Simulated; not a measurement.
# Bands, cutoff and cost in G0W0 for Te3As2 (Kalgoorlieite)

How do accuracy and time trade against each other in G0W0 on Te3As2 (Kalgoorlieite)?

Main program and level: unnamed code; G0W0 on LDA, plane waves, PAW.

### 1. Set-up

It takes space group C2/m (No. 12, monoclinic). Conventional cell: a = 14.357 Å, b = 4.020 Å, c = 9.899 Å, α = 90.00°, β = 95.11°, γ = 90.00°. Nearest to Te lie 3 As at 2.74 to 2.99 Å. Te has 3 As at 2.65 to 2.95 Å nearest. Nearest to Te lie 3 As at 2.76 to 2.82 Å. As has 6 Te at 2.76 to 2.99 Å nearest. Nearest to As lie 3 Te at 2.65 to 2.74 Å. Farther neighbours and most contacts between anions are not listed.

The cell and positions come from the Crystallography Open Database and are kept as given unless a step says otherwise. Spin-orbit coupling is left out unless a step names it. The default PAW set here is soft_2. Its files were made with PBE.

### 2. 175 empty bands, screening to 42 eV

G0W0 replaces the xc potential by the self-energy, built once from these orbitals. Only a window of levels is corrected, while the sums run over the empty bands that the input names.

input.yaml reads:

```yaml
crystal:
  lattice:
    - [7.17865, -2.00995, 0.0]
    - [7.17865, 2.00995, 0.0]
    - [-0.8811692412, 0.0, 9.859702925]
  atoms:
    - { symbol: Te, position: [0.0289, 0.0289, 0.2868] }
    - { symbol: Te, position: [0.9711, 0.9711, 0.7132] }
    - { symbol: Te, position: [0.7777, 0.7777, 0.339] }
    - { symbol: Te, position: [0.2223, 0.2223, 0.661] }
    - { symbol: Te, position: [0.3744, 0.3744, 0.0355] }
    - { symbol: Te, position: [0.6256, 0.6256, 0.9645] }
    - { symbol: As, position: [0.2026, 0.2026, 0.1408] }
    - { symbol: As, position: [0.7974, 0.7974, 0.8592] }
    - { symbol: As, position: [0.6133, 0.6133, 0.4406] }
    - { symbol: As, position: [0.3867, 0.3867, 0.5594] }
kpoints:
  mp_grid: { grid: [4, 4, 2] }
hamiltonian:
  xc: lda
scf:
  occupations: { method: fixed }
gw:
  n_empty_bands: 175
  ecut_chi: 42
  qp_bands: [v3, c3]
  qp_kpoints: band_edges
  screening: { model: contour_deformation }
```

On the command line:

```console
dft run input.yaml --threads 3 --pin off --max-ram 92160MiB --backend cuda --events-out ev --progress --plain --runs-dir out --devices 1 --max-vram 13GiB
```

Numbers of over 12 decimals in the logs are rounded to 6 here.

Log:

```text
GPUs: using 1 of 1 available (devices: 1).
Engine: dft, x86_64-unknown-linux-gnu
Pseudopotentials: kind: paw
Pseudopotential: Te, paw, valence charge 16, recommended cutoff 420 eV (normal), Te.paw
Pseudopotential: As, paw, valence charge 15, recommended cutoff 420 eV (normal), As.paw
Functional definition: SPW92
  exchange = slater_x
  correlation = pw_c
device memory: the entry about to start is reckoned to put 5.0 GiB on a device that reports 25.7 GiB free (of which the cap on the GPU budget leaves the run 13.0 GiB)
GPU FFT provider: cuFFT
GPU libraries: cuBLAS 13.8.2, cuFFT 12.4.0, cuSOLVER 12.3.4
Crystal: 10 atoms, lattice volume = 284.526 Å³
Basis set: ecut = 420 eV, 5571 PW (Γ)
Bands: 94, of which v1, the nominal top of the filled ones, is band 78 counted from 1 (77 counted from 0)
Symmetry: 4 space group operations
Space group: C2/m (ITA 12), of the structure as read, at distance tolerance 6.6e-5 Å
k-points: 14 of 32
Non-local potential: Te, projectors of the file, l = 0: 2, l = 1: 2, l = 2: 2, l = 3: 2
Non-local potential: As, projectors of the file, l = 0: 2, l = 1: 2, l = 2: 3, l = 3: 1
PAW form: soft (Blöchl's): semilocal exchange-correlation on the pseudo side does not see the compensation charge
PAW frozen core: Te, regenerated for the run's functional, and the local potential with it (the file was generated under x = pbe(κ = 0.804, μ = 0.219515), c = pbe(β = 0.066725))
PAW frozen core: As, regenerated for the run's functional, and the local potential with it (the file was generated under x = pbe(κ = 0.804, μ = 0.219515), c = pbe(β = 0.066725))
PAW one-centre angular grid: Te, 590 points (default); XC on 64 Gauss nodes
PAW one-centre angular grid: As, 590 points (default); XC on 64 Gauss nodes
Initial density: superposition of atomic densities (neutral atoms: chi_scale 0, normalization atom), corrected by the library's trained network
Initial wavefunctions: pseudopotential atomic-orbital guess
GPU buffer pool allocated for 180000 grid points (all kernels)
GPU transforms: local potential and band sums: pruned to the plane-wave sphere, on 50×50×72
Functional: x = slater, c = lda
SCF iter   1: F=—  HF=-60057.877788 eV  |F-HF|=—  |Δ(HF+E_count)|=         —  Δρ=4.49e-3  dr2=4.18e-2  ethr=1.77e-3  ⟨swp⟩=4.9  Hψ=4143  notcnv=0  defer=179
preconditioner: auto → Resta (q_TF=auto, 2.468 Å⁻¹)  ε∞=4.5  [insulator: Δε(μ)=0.488 eV  Ē_g=8.765 eV  n_scr=66 (ndim 8)  ℏωp=16.5 eV  f_vac=0.017  ε∞_Penn≈4.5]
SCF iter   2: F=—  HF=-60057.860543 eV  |F-HF|=—  |Δ(HF+E_count)|=   1.72e-2  Δρ=2.40e-3  dr2=9.07e-3  ethr=2.68e-5  ⟨swp⟩=2.1  Hψ=1913  notcnv=0  defer=195
SCF iter   3: F=—  HF=-60057.857979 eV  |F-HF|=—  |Δ(HF+E_count)|=   2.56e-3  Δρ=5.41e-4  dr2=1.97e-3  ethr=5.82e-6  ⟨swp⟩=3.0  Hψ=2305  notcnv=0  defer=196
SCF iter   4: F=—  HF=-60057.857591 eV  |F-HF|=—  |Δ(HF+E_count)|=   3.89e-4  Δρ=1.81e-4  dr2=2.40e-4  ethr=1.26e-6  ⟨swp⟩=2.0  Hψ=1882  notcnv=0  defer=196
SCF iter   5: F=—  HF=-60057.857555 eV  |F-HF|=—  |Δ(HF+E_count)|=   3.58e-5  Δρ=6.08e-5  dr2=2.10e-5  ethr=1.54e-7  ⟨swp⟩=2.0  Hψ=1398  notcnv=0  defer=172
SCF iter   6: F=—  HF=-60057.857553 eV  |F-HF|=—  |Δ(HF+E_count)|=   2.04e-6  Δρ=2.47e-5  dr2=2.98e-6  ethr=1.35e-8  ⟨swp⟩=2.0  Hψ=1857  notcnv=0  defer=157
SCF iter   7: F=—  HF=-60057.857553 eV  |F-HF|=—  |Δ(HF+E_count)|=   1.26e-7  Δρ=8.45e-6  dr2=4.40e-7  ethr=1.91e-9  ⟨swp⟩=2.0  Hψ=1857  notcnv=0  defer=157
SCF iter   8: F=-60057.857553 eV  HF=-60057.857553 eV  |F-HF|=2.64e-8  |Δ(HF+E_count)|=   2.82e-8  Δρ=2.87e-6  dr2=4.32e-8  ethr=6.41e-11  ⟨swp⟩=11.4  Hψ=6035  notcnv=0
SCF 1 converged in 8 iterations: F = -60057.857553 eV  dr2 = 4.32e-8
  greatest PAW one-centre occupation: 0.999 electrons in one spin orbital (limit 2), on the As atom at site 7 (counted from 0), in its partial waves of l = 2
device memory: the entry about to start is reckoned to put 6.0 GiB (of the 6.1 GiB reckoned in all, the device holds 0.1 GiB already) on a device that reports 32.2 GiB free (of which the cap on the GPU budget leaves the run 12.9 GiB)
NSCF: frozen V_eff on 14 k-points
the band table was solved once the SCF had ended and its energy, with any forces and stress, was formed, with the checks that follow a solve (5313 applications of the Hamiltonian). They found nothing against the state; the energy, forces and stress were not computed again (output.eigenvalues in the input reference)
device memory: the entry about to start is reckoned to put 4.7 GiB on a device that reports 32.3 GiB free (of which the cap on the GPU budget leaves the run 13.0 GiB)
NSCF: frozen V_eff on 14 k-points
G₀W₀ screening: q 1/14
[... further progress lines ...]
device memory: the entry about to start is reckoned to put 1.4 GiB on a device that reports 28.4 GiB free (of which the cap on the GPU budget leaves the run 13.0 GiB)
NSCF: frozen V_eff on 1 k-points
device memory: the entry about to start is reckoned to put 1.4 GiB on a device that reports 28.4 GiB free (of which the cap on the GPU budget leaves the run 13.0 GiB)
NSCF: frozen V_eff on 1 k-points
device memory: the entry about to start is reckoned to put 1.4 GiB on a device that reports 28.4 GiB free (of which the cap on the GPU budget leaves the run 13.0 GiB)
NSCF: frozen V_eff on 1 k-points
SCF converged after 8 iterations
Free energy (F): -60057.857553 eV
Harris-Foulkes:  -60057.857553 eV  (|F-HF|=2.64e-8)
Internal energy: -60057.857553 eV  (E = F + TS)
E sigma→0 (E₀):  -60057.857553 eV
Fermi energy:    8.863055 eV
--- Per-component energies (eV) ---
  E_band       = -2562.789443
  E_kinetic    = 1499.106532
  E_local      = -15037.653176  (includes V_loc(G=0)·N_el)
  E_nonlocal   = -4491.426288
  E_hartree    = 8896.740522
  E_xc         = -1058.714265
  E_vxc        = -946.624904  (∫ρ·V_xc dr)
  E_paw        = -34069.708558  (= ΣΔE_a)
  E_vpaw       = -1379.689820  (= ΣTr[D̂ρ^β])
  E_aug_tail   = -0.001168  (compensation charges beyond the density's cutoff)
  E_ewald      = -15808.574038
  E_core_change = 12.372887  (= ΣΔE_core)
  E_smearing   = -0.000000  (= −TS)
  E_closure    = -0.000000  (closes the sum)
  Σ components = -60057.857553   (vs F -60057.857553, Δ=0.00e0)
--- Band table (eV; the first three rows and the last of 14) ---
  k-point 0: bands = [... 74 lower, 8.3232, 8.3565, 8.5261, 8.5311, 10.0159, 10.2685, 10.5644, 10.7710, ... 12 higher]
  k-point 1: bands = [... 74 lower, 8.4280, 8.6151, 8.7356, 8.7826, 9.6984, 9.7778, 10.1381, 10.2908, ... 12 higher]
  k-point 2: bands = [... 74 lower, 8.1529, 8.3478, 8.5212, 8.7110, 10.0141, 10.3015, 10.3066, 10.4965, ... 12 higher]
  k-point 13: bands = [... 74 lower, 8.3681, 8.6265, 8.7234, 8.8128, 9.3450, 9.4316, 9.8836, 10.4459, ... 12 higher]
--- G₀W₀: contour deformation, 7 samples at zero and on the imaginary axis and 1 off it, 32 q-points, 175 empty bands' worth ---
  eigenvalues of the whole cell's RPA ε∞ on this k-mesh (on a slab, of 1 + 4πα/V) = 29.0222, 65.3797, 77.8169; static W/v taken at q = 0 is 0.013025
  gw.qp_kpoints: band_edges: 12 of 14 stored k-points solved, in 1 pass; an edge of the gap read off the rows below is read off those points alone
    valence top: of the k-points left out ik 11 came nearest to being solved in a further pass, in band 78 (counted from 1, as in the quasiparticle table): it holds the edge there only if its correction is more favourable than any solved in that band by at least 0.630 eV; those differ by 0.162 eV
    conduction bottom: of the k-points left out ik 4 came nearest to being solved in a further pass, in band 79 (counted from 1, as in the quasiparticle table): it holds the edge there only if its correction is more favourable than any solved in that band by at least 0.500 eV; those differ by 0.211 eV
    ik  band        ε_KS         Σx   Σc(E_QP)       V_xc       Z   E_QP_lin       E_QP  E_QP is
     0    76      8.3565   -15.1687     1.2772   -14.3978  0.7397     8.8569     8.8627  root
     0    77      8.5261   -15.1142     1.2603   -14.3499  0.7424     9.0169     9.0221  root
     0    78      8.5311   -14.8118     1.0475   -14.2739  0.7420     9.0351     9.0408  root
     0    79     10.0159   -11.2817    -2.7738   -14.8702  0.7469    10.8393    10.8305  root
     0    80     10.2685   -11.6386    -2.6359   -15.0819  0.7462    11.0856    11.0759  root
     0    81     10.5644   -10.8708    -2.8805   -14.4774  0.7352    11.3047    11.2906  root
     1    76      8.6151   -15.6325     0.9848   -15.2828  0.7455     9.2430     9.2502  root
     1    77      8.7356   -15.1693     1.2604   -14.3969  0.7433     9.2187     9.2235  root
     1    78      8.7826   -15.5793     1.4636   -14.6066  0.7392     9.2679     9.2736  root
     1    79      9.6984   -10.6398    -2.6921   -14.0423  0.7428    10.4114    10.4088  root
     1    80      9.7778   -10.5247    -2.7486   -13.9806  0.7456    10.4937    10.4851  root
     1    81     10.1381   -10.8688    -2.6556   -14.2230  0.7406    10.8444    10.8367  root
     2    76      8.3478   -15.1545     1.3480   -14.2829  0.7389     8.8187     8.8243  root
     2    77      8.5212   -15.0606     1.1723   -14.4034  0.7425     9.0305     9.0363  root
     2    78      8.7110   -15.0684     1.1599   -14.4409  0.7421     9.2373     9.2434  root
     2    79     10.0141   -10.7510    -2.8427   -14.3650  0.7499    10.7986    10.7854  root
     2    80     10.3015   -10.0802    -3.0091   -13.8070  0.7447    11.0312    11.0193  root
     2    81     10.3066   -10.2799    -2.9724   -13.9644  0.7392    11.0279    11.0186  root
     3    76      8.3223   -15.1660     1.3657   -14.2745  0.7363     8.7908     8.7965  root
     3    77      8.5732   -14.7663     1.0418   -14.2535  0.7419     9.0963     9.1023  root
     3    78      8.7507   -15.3053     1.1165   -14.7431  0.7448     9.2992     9.3051  root
     3    79     10.0351   -10.4199    -2.8047   -13.9419  0.7490    10.7633    10.7524  root
     3    80     10.3521   -10.2858    -3.0158   -14.0406  0.7442    11.1032    11.0911  root
     3    81     10.5787   -10.4392    -3.0542   -14.2459  0.7414    11.3437    11.3313  root
[...]
12    80      9.6793    -9.8032    -2.8976   -13.3577  0.7493    10.3451    10.3361  root
    12    81     10.5777   -10.3767    -3.1922   -14.3396  0.7422    11.3551    11.3484  root
    13    76      8.6265   -14.8421     0.8739   -14.5226  0.7462     9.1751     9.1809  root
    13    77      8.7234   -15.5612     1.5066   -14.5391  0.7375     9.2021     9.2079  root
    13    78      8.8128   -14.7651     0.7500   -14.6093  0.7474     9.4008     9.4071  root
    13    79      9.3450   -10.7700    -2.6162   -14.1233  0.7512    10.0906    10.0822  root
    13    80      9.4316   -10.3776    -2.7220   -13.8175  0.7526    10.1596    10.1494  root
    13    81      9.8836   -10.6999    -2.6022   -13.9784  0.7443    10.5699    10.5600  root
```

The job ended after 50 s (1 × NVIDIA H100 80GB HBM3 (shared by 6 runs) with 3 threads of AMD EPYC 7R13 (Zen 3), shared host; peak memory 1.6 GiB).

The column dr2 measures how far the density is from self-consistency, as an energy; F and HF (Harris–Foulkes) agree once it is small.

Numbers from this step:

```yaml
bands_summed: 253
rpa_eps_infinity_on_this_mesh_eigenvalues: 29.02, 65.38, 77.82
plane_waves_in_the_screening_matrix: 167
q_points_in_the_mesh: 32
g0w0_gap_on_the_mesh: 0.5562 eV
k_of_the_valence_top: 0.25, 0.25, -0.5
k_of_the_conduction_bottom: -0.5, -0.5, 0
starting_gap_on_the_mesh: 0.4820 eV
z_at_the_valence_top: 0.7494
z_at_the_conduction_bottom: 0.7543
least_direct_g0w0_gap_on_the_computed_points: 0.6751 eV
```

The gap on the mesh goes from 0.48 eV to 0.56 eV, a correction of +0.07 eV, though a band edge has moved to another state.

### 3. 497 empty bands, screening to 84 eV

Bands and screening cutoff are moved together, since each hides the error of the other.

Changes to input.yaml since step 2:

```diff
@@ -23,4 +23,4 @@
 gw:
-  n_empty_bands: 175
-  ecut_chi: 42
+  n_empty_bands: 497
+  ecut_chi: 84
   qp_bands: [v3, c3]
```

Log:

```text
GPUs: using 1 of 1 available (devices: 1).
[...]
GPU FFT provider: cuFFT
GPU libraries: cuBLAS 13.8.2, cuFFT 12.4.0, cuSOLVER 12.3.4
Crystal: 10 atoms, lattice volume = 284.526 Å³
Basis set: ecut = 420 eV, 5571 PW (Γ)
Bands: 94, of which v1, the nominal top of the filled ones, is band 78 counted from 1 (77 counted from 0)
Symmetry: 4 space group operations
[...]
k-points: 14 of 32
[...]
GPU buffer pool allocated for 180000 grid points (all kernels)
[...]
SCF iter   1: F=—  HF=-60057.877788 eV  |F-HF|=—  |Δ(HF+E_count)|=         —  Δρ=4.49e-3  dr2=4.18e-2  ethr=1.77e-3  ⟨swp⟩=4.9  Hψ=4143  notcnv=0  defer=179
[...]
SCF iter   8: F=-60057.857553 eV  HF=-60057.857553 eV  |F-HF|=2.64e-8  |Δ(HF+E_count)|=   2.82e-8  Δρ=2.87e-6  dr2=4.32e-8  ethr=6.41e-11  ⟨swp⟩=11.4  Hψ=6035  notcnv=0
SCF 1 converged in 8 iterations: F = -60057.857553 eV  dr2 = 4.32e-8
[...]
NSCF: frozen V_eff on 14 k-points
[...]
G₀W₀ screening: q 1/14
[... further progress lines ...]
[...]
SCF converged after 8 iterations
Free energy (F): -60057.857553 eV
[...]
Internal energy: -60057.857553 eV  (E = F + TS)
E sigma→0 (E₀):  -60057.857553 eV
Fermi energy:    8.863055 eV
[...]
--- Band table (eV; the first three rows and the last of 14) ---
  k-point 0: bands = [... 74 lower, 8.3232, 8.3565, 8.5261, 8.5311, 10.0159, 10.2685, 10.5644, 10.7710, ... 12 higher]
  k-point 1: bands = [... 74 lower, 8.4280, 8.6151, 8.7356, 8.7826, 9.6984, 9.7778, 10.1381, 10.2908, ... 12 higher]
  k-point 2: bands = [... 74 lower, 8.1529, 8.3478, 8.5212, 8.7110, 10.0141, 10.3015, 10.3066, 10.4965, ... 12 higher]
  k-point 13: bands = [... 74 lower, 8.3681, 8.6265, 8.7234, 8.8128, 9.3450, 9.4316, 9.8836, 10.4459, ... 12 higher]
[...]
0    76      8.3565   -15.1687     0.8536   -14.3978  0.7340     8.4389     8.4392  root
     0    77      8.5261   -15.1142     0.8384   -14.3499  0.7367     8.6001     8.6003  root
     0    78      8.5311   -14.8118     0.6240   -14.2739  0.7362     8.6171     8.6174  root
     0    79     10.0159   -11.2817    -3.2033   -14.8702  0.7388    10.4049    10.4010  root
     0    80     10.2685   -11.6386    -3.0857   -15.0819  0.7386    10.6296    10.6261  root
     0    81     10.5644   -10.8708    -3.2943   -14.4774  0.7286    10.8814    10.8767  root
     1    76      8.6151   -15.6325     0.5109   -15.2828  0.7393     8.7756     8.7762  root
     1    77      8.7356   -15.1693     0.8303   -14.3969  0.7374     8.7933     8.7935  root
[...]
13    78      8.8128   -14.7651     0.3148   -14.6093  0.7413     8.9712     8.9718  root
    13    79      9.3450   -10.7700    -3.0097   -14.1233  0.7456     9.6924     9.6885  root
    13    80      9.4316   -10.3776    -3.0997   -13.8175  0.7472     9.7755     9.7717  root
    13    81      9.8836   -10.6999    -2.9912   -13.9784  0.7385    10.1736    10.1709  root
```

Run time: 45 s. Hardware: 1 × NVIDIA H100 80GB HBM3 (shared by 6 runs) with 3 threads; peak memory 2.5 GiB.

Numbers from this step:

```
bands summed                                 : 575
RPA ε∞ on this mesh (eigenvalues)            : 28.47, 63.85, 75.35
plane waves in the screening matrix          : 483
q-points in the mesh                         : 32
G0W0 gap on the mesh                         : 0.6373 eV
k of the valence top                         : 0.25, 0.25, -0.5
k of the conduction bottom                   : -0.5, -0.5, 0
starting gap on the mesh                     : 0.4820 eV
Z at the valence top                         : 0.7432
Z at the conduction bottom                   : 0.7491
least direct G0W0 gap on the computed points : 0.7167 eV
```

Against the run with 4×4×2 mesh, 175 empty bands, screening to 42 eV, the gap moves by +0.08 eV.

(Part 1 of 2 ends here.)

[Paths, hosts, dates, memory and timing lines, banners, echoed tables and standing remarks are left out of the program output.]

[Logs are printed without paths, hosts, clocks, repeated set-up lines and the standing remarks that a program may print on its own settings, such as how far it seeks lower states.]

[Runs of the session that timed out or met a known fault of the program may be left out.]

[Cells called generated may have been cut or substituted from an entry of the Crystallography Open Database or the Materials Project.]

[Hosts, paths, dates, database ids (printed as entryN), source tags and the programs' standing remarks are cut or masked in the printed files.]
